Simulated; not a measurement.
## Amorphous P2O5: valence band and core levels

Wanted: XPS lines and valence band of amorphous P2O5, from a random start taken through short hot and cool dynamics.

Method: DFT, LDA, plane-wave PAW, scalar-relativistic; PAW set soft_1.

## (1) Set-up

The cell holds 35 atoms: 10 P and 25 O. Cell: a = 8.002 Å, b = 8.002 Å, c = 8.002 Å, α = 90.0°, β = 90.0°, γ = 90.0°. How the cell was made: glass; density 2.3 g/cm³; hottest run set to 2200 K; random start, relaxed, three short dynamics runs, relaxed.

## (2) Relaxation

Random starting positions are first pushed apart, with loose settings.

input.yaml

```yaml
crystal:
  lattice:
    - [8.0021123921, 0.0, 0.0]
    - [0.0, 8.0021123921, 0.0]
    - [0.0, 0.0, 8.0021123921]
  atoms:
    - { symbol: P, position: [0.8050029237, 0.8079407897, 0.515325561] }
    - { symbol: P, position: [0.2858013801, 0.0539307024, 0.3833688808] }
    - { symbol: P, position: [0.4084732054, 0.0452751939, 0.0487577107] }
    - { symbol: P, position: [0.9991761151, 0.6523691116, 0.2345102017] }
    - { symbol: P, position: [0.8442310376, 0.3924046643, 0.4930230187] }
    - { symbol: P, position: [0.6766893518, 0.060802713, 0.5555961169] }
    - { symbol: P, position: [0.679181533, 0.8700885023, 0.2273185252] }
    - { symbol: P, position: [0.8954482394, 0.872195468, 0.0185172177] }
    - { symbol: P, position: [0.806215331, 0.3164520874, 0.1490385835] }
    - { symbol: P, position: [0.6985119903, 0.4485441008, 0.798939491] }
    - { symbol: O, position: [0.2355164573, 0.3197846543, 0.7998795261] }
    - { symbol: O, position: [0.5070681389, 0.5063850014, 0.2361941284] }
    - { symbol: O, position: [0.8449268015, 0.3678807389, 0.9510229812] }
    - { symbol: O, position: [0.3994252616, 0.9364420618, 0.5561597755] }
    - { symbol: O, position: [0.2401353283, 0.74142167, 0.6743897149] }
    - { symbol: O, position: [0.6842052124, 0.4638243601, 0.2218885592] }
    - { symbol: O, position: [0.9410009752, 0.991676717, 0.7236762547] }
    - { symbol: O, position: [0.808843809, 0.1528650231, 0.7128902626] }
    - { symbol: O, position: [0.4794877518, 0.9585229998, 0.3172778403] }
    - { symbol: O, position: [0.6314361061, 0.9349610942, 0.9236765848] }
    - { symbol: O, position: [0.823252018, 0.1572594871, 0.4050986529] }
    - { symbol: O, position: [0.0734733118, 0.8580389312, 0.828798071] }
    - { symbol: O, position: [0.1397892985, 0.5271064766, 0.2581414969] }
    - { symbol: O, position: [0.0572585967, 0.0027452064, 0.1951595216] }
    - { symbol: O, position: [0.3416751841, 0.928113421, 0.8897282885] }
    - { symbol: O, position: [0.4805010166, 0.4547598186, 0.6669930439] }
    - { symbol: O, position: [0.3989872531, 0.5940538824, 0.7374669828] }
    - { symbol: O, position: [0.2136351343, 0.2032146071, 0.0489655818] }
    - { symbol: O, position: [0.2172114022, 0.6009473694, 0.8860751614] }
    - { symbol: O, position: [0.3495038077, 0.3664047989, 0.4167417331] }
    - { symbol: O, position: [0.3757000415, 0.7067742045, 0.34163401] }
    - { symbol: O, position: [0.5051052531, 0.7253440317, 0.5349930147] }
    - { symbol: O, position: [0.3161213493, 0.4943018992, 0.0504504137] }
    - { symbol: O, position: [0.0429925649, 0.5299633264, 0.4771744759] }
    - { symbol: O, position: [0.6152069989, 0.2481272151, 0.5526134291] }
kpoints:
  mp_grid: { grid: [1, 1, 1] }
scf:
  occupations: { method: fermi_dirac, width: 0.1 }
  n_extra_bands: 23
hamiltonian:
  xc: lda
  pseudopotentials: { kind: paw, paw: { folder: soft_1 }, xc_functional: pbe }
output:
  forces: true
basis:
  ecutwfc: 320
relax:
  f_tol: 0.2
  max_steps: 25
```

Started as:

```console
dft run input.yaml --threads 8 --pin off --max-ram 23552MiB --backend cpu --events-out ev --progress --plain --runs-dir out
```

Numbers of over 12 decimals in the logs are rounded to 6 here.

What it wrote:

```text
Warning: basis.ecutwfc = 320 eV is below the records' recommended 420 eV, and the density's cutoff is lower with it unless basis.ecutrho_ratio is high enough to keep the records' density cutoff: compare with a run at a higher cutoff
scf.n_extra_bands = 23 over 100 filled bands (N_el = 200.0): the run solves 123 bands
Engine: dft, aarch64-unknown-linux-gnu
Pseudopotentials: kind: paw
Pseudopotential: P, paw, valence charge 5, recommended cutoff 420 eV (normal), soft_1/P.paw
Pseudopotential: O, paw, valence charge 6, recommended cutoff 420 eV (normal), soft_1/O.paw
Functional definition: SPW92
  exchange = slater_x
  correlation = pw_c
Crystal: 35 atoms, lattice volume = 512.406 Å³
Basis set: ecut = 320 eV, 6667 PW (Γ)
Bands: 123, of which v1, the nominal top of the filled ones, is band 100 counted from 1 (99 counted from 0)
Symmetry: 1 space group operations
Space group: P1 (ITA 1), of the structure as read, at distance tolerance 8.0e-5 Å
k-points: 1
Non-local potential: P, projectors of the file, l = 0: 2, l = 1: 2, l = 2: 1
Non-local potential: O, projectors of the file, l = 0: 2, l = 1: 2, l = 2: 1
PAW form: soft (Blöchl's): semilocal exchange-correlation on the pseudo side does not see the compensation charge
PAW frozen core: P, regenerated for the run's functional, and the local potential with it (the file was generated under x = pbe(κ = 0.804, μ = 0.219515), c = pbe(β = 0.066725))
PAW frozen core: O, regenerated for the run's functional, and the local potential with it (the file was generated under x = pbe(κ = 0.804, μ = 0.219515), c = pbe(β = 0.066725))
PAW one-centre angular grid: P, 110 points (default); XC on 64 Gauss nodes
PAW one-centre angular grid: O, 110 points (default); XC on 64 Gauss nodes
Initial density: superposition of atomic densities (chi_scale 0.1, normalization cell), built separately for each of the 2 bonded fragments (scf.initial_density.interfragment_charge_transfer: auto; true builds it for the cell as a whole; a typed value also counts as a typed key of the start: scf.initial_density.chi_scale says what that changes, if anything)
Initial wavefunctions: pseudopotential atomic-orbital guess
Functional: x = slater, c = lda
SCF iter   1: F=—  HF=-21084.414250 eV  |F-HF|=—  |Δ(HF+E_count)|=         —  Δρ=2.05e-1  dr2=6.24e2  ethr=3.10e-3  ⟨swp⟩=8.0  Hψ=634  notcnv=0
preconditioner: auto → LDOS  [metal: Δε(μ)=0.087 eV  Ē_g=9.374 eV  σ=0.100 eV  W_gap=0.21  n_scr=92 (ndim 8)  ℏωp=23.2 eV  f_vac=0.066  D(μ)=21.62/eV (n_scr^D=178)  β→1.0]
SCF iter   2: F=—  HF=-21072.279718 eV  |F-HF|=—  |Δ(HF+E_count)|=    1.21e1  Δρ=1.92e-1  dr2=2.64e2  ethr=3.10e-3  ⟨swp⟩=6.0  Hψ=410  notcnv=0
SCF iter   3: F=—  HF=-21047.105178 eV  |F-HF|=—  |Δ(HF+E_count)|=    2.52e1  Δρ=7.55e-2  dr2=3.89e1  ethr=3.10e-3  ⟨swp⟩=5.0  Hψ=291  notcnv=0
[...]
relax step   5: F+E_penalty+E_count = -21075.18761707 eV  Δ(F+E_penalty+E_count) = -7.675e0 eV  max|allowed force component| = 4.654e0 eV/Å  Δτ_max = 0.1953 Å  (9 SCF iters, dr2 threshold 1.00e-4 eV, accepted)
relax step  10: F+E_penalty+E_count = -21086.29480795 eV  Δ(F+E_penalty+E_count) = -1.882e0 eV  max|allowed force component| = 3.222e0 eV/Å  Δτ_max = 0.1951 Å  (9 SCF iters, dr2 threshold 1.00e-4 eV, accepted)
relax step  15: F+E_penalty+E_count = -21094.85400529 eV  Δ(F+E_penalty+E_count) = -1.254e0 eV  max|allowed force component| = 1.744e0 eV/Å  Δτ_max = 0.1964 Å  (11 SCF iters, dr2 threshold 1.00e-4 eV, accepted)
relax step  20: F+E_penalty+E_count = -21099.53921491 eV  Δ(F+E_penalty+E_count) = -9.959e-1 eV  max|allowed force component| = 2.604e0 eV/Å  Δτ_max = 0.1958 Å  (10 SCF iters, dr2 threshold 1.00e-4 eV, accepted)
relax step  25: F+E_penalty+E_count = -21107.93771850 eV  Δ(F+E_penalty+E_count) = -9.656e-1 eV  max|allowed force component| = 1.857e0 eV/Å  Δτ_max = 0.1948 Å  (16 SCF iters, accepted)
Step failed. What follows is not a result of the run: it is the report of the last solve that finished, which converged after 16 SCF iterations.
Free energy (F): -21107.937718 eV
Harris-Foulkes:  -21107.937719 eV  (|F-HF|=4.62e-8)
Internal energy: -21107.725310 eV  (E = F + TS)
E sigma→0 (E₀):  -21107.831514 eV
Entropy (-TS):   -0.212409 eV (-6.069 meV/atom)
Fermi energy:    2.772339 eV
--- Per-component energies (eV) ---
  E_band       = -1285.789473
  E_kinetic    = 4954.354482
  E_local      = -14449.245893  (includes V_loc(G=0)·N_el)
  E_nonlocal   = 1639.814968
  E_hartree    = 5301.830407
  E_xc         = -2477.414852
  E_vxc        = -2869.821773  (∫ρ·V_xc dr)
  E_paw        = -9060.479920  (= ΣΔE_a)
  E_vpaw       = -1164.608618  (= ΣTr[D̂ρ^β])
  E_aug_tail   = 0.055548  (compensation charges beyond the density's cutoff)
  E_ewald      = -7020.236604
  E_core_change = 3.596553  (= ΣΔE_core)
  E_smearing   = -0.212409  (= −TS)
  E_closure    = 0.000000  (closes the sum)
  Σ components = -21107.937718   (vs F -21107.937718, Δ=0.00e0)
--- Forces (eV/Å), atoms counted from 1 ---
  atom   1  P     -0.39299937     0.39274722     0.05359916
  atom   2  P      0.00581862     0.24732651     0.21037386
  atom   3  P     -0.36221972    -0.17154251    -0.00931826
  atom   4  P     -0.04398605    -0.43701733    -0.36372922
  atom   5  P     -0.12352869     0.12525220     0.29978957
  atom   6  P      0.00441628     1.85740864     0.79201599
  atom   7  P      0.30847859    -0.36217694     1.04169401
  atom   8  P     -0.75440232     0.79938321     0.26460429
[...]
atom  32  O      0.03949693    -0.05041620    -0.42893018
  atom  33  O     -0.86203806     0.00580777     0.22944024
  atom  34  O      0.21543245     0.08814412     0.12358739
  atom  35  O     -0.51478398    -1.27421914    -0.44140989
  max |Σ_I F_I| component: 8.26e-5 eV/Å
End of that report.
Error: geometry relaxation did not converge after 25 steps: max|allowed force component| = 1.86e0 eV/Å (threshold 2.0e-1). Raise `relax.max_steps` over both its present limit and 25, loosen `relax.f_tol`, or start from a geometry closer to equilibrium. Where this run's directory can be resumed (`checkpoint.write`), a resume goes on for up to `relax.max_steps` more
```

Run time: 23 s. Hardware: 8 threads of Arm Neoverse V1, shared host; peak memory 0.32 GiB.

No converged result was reached; the numbers in the log don't describe the system.

The program's message: “Error: geometry relaxation did not converge after 25 steps: max|allowed force component| = 1.86e0 eV/Å (threshold 2.0e-1). Raise `relax.max_steps` over both its present limit and 25, loosen `relax.f_t …”

(Part 1 of 8 ends here.)

[Logs are printed without paths, hosts, clocks, repeated set-up lines and the standing remarks that a program may print on its own settings, such as how far it seeks lower states.]

[Hosts, paths, dates, database ids (printed as entryN), source tags and the programs' standing remarks are cut or masked in the printed files.]

[Maps of the electrostatic potential energy from the program leave out the sawtooth potential of an applied field or a dipole correction, so their vacuum need not be flat; work functions include it.]
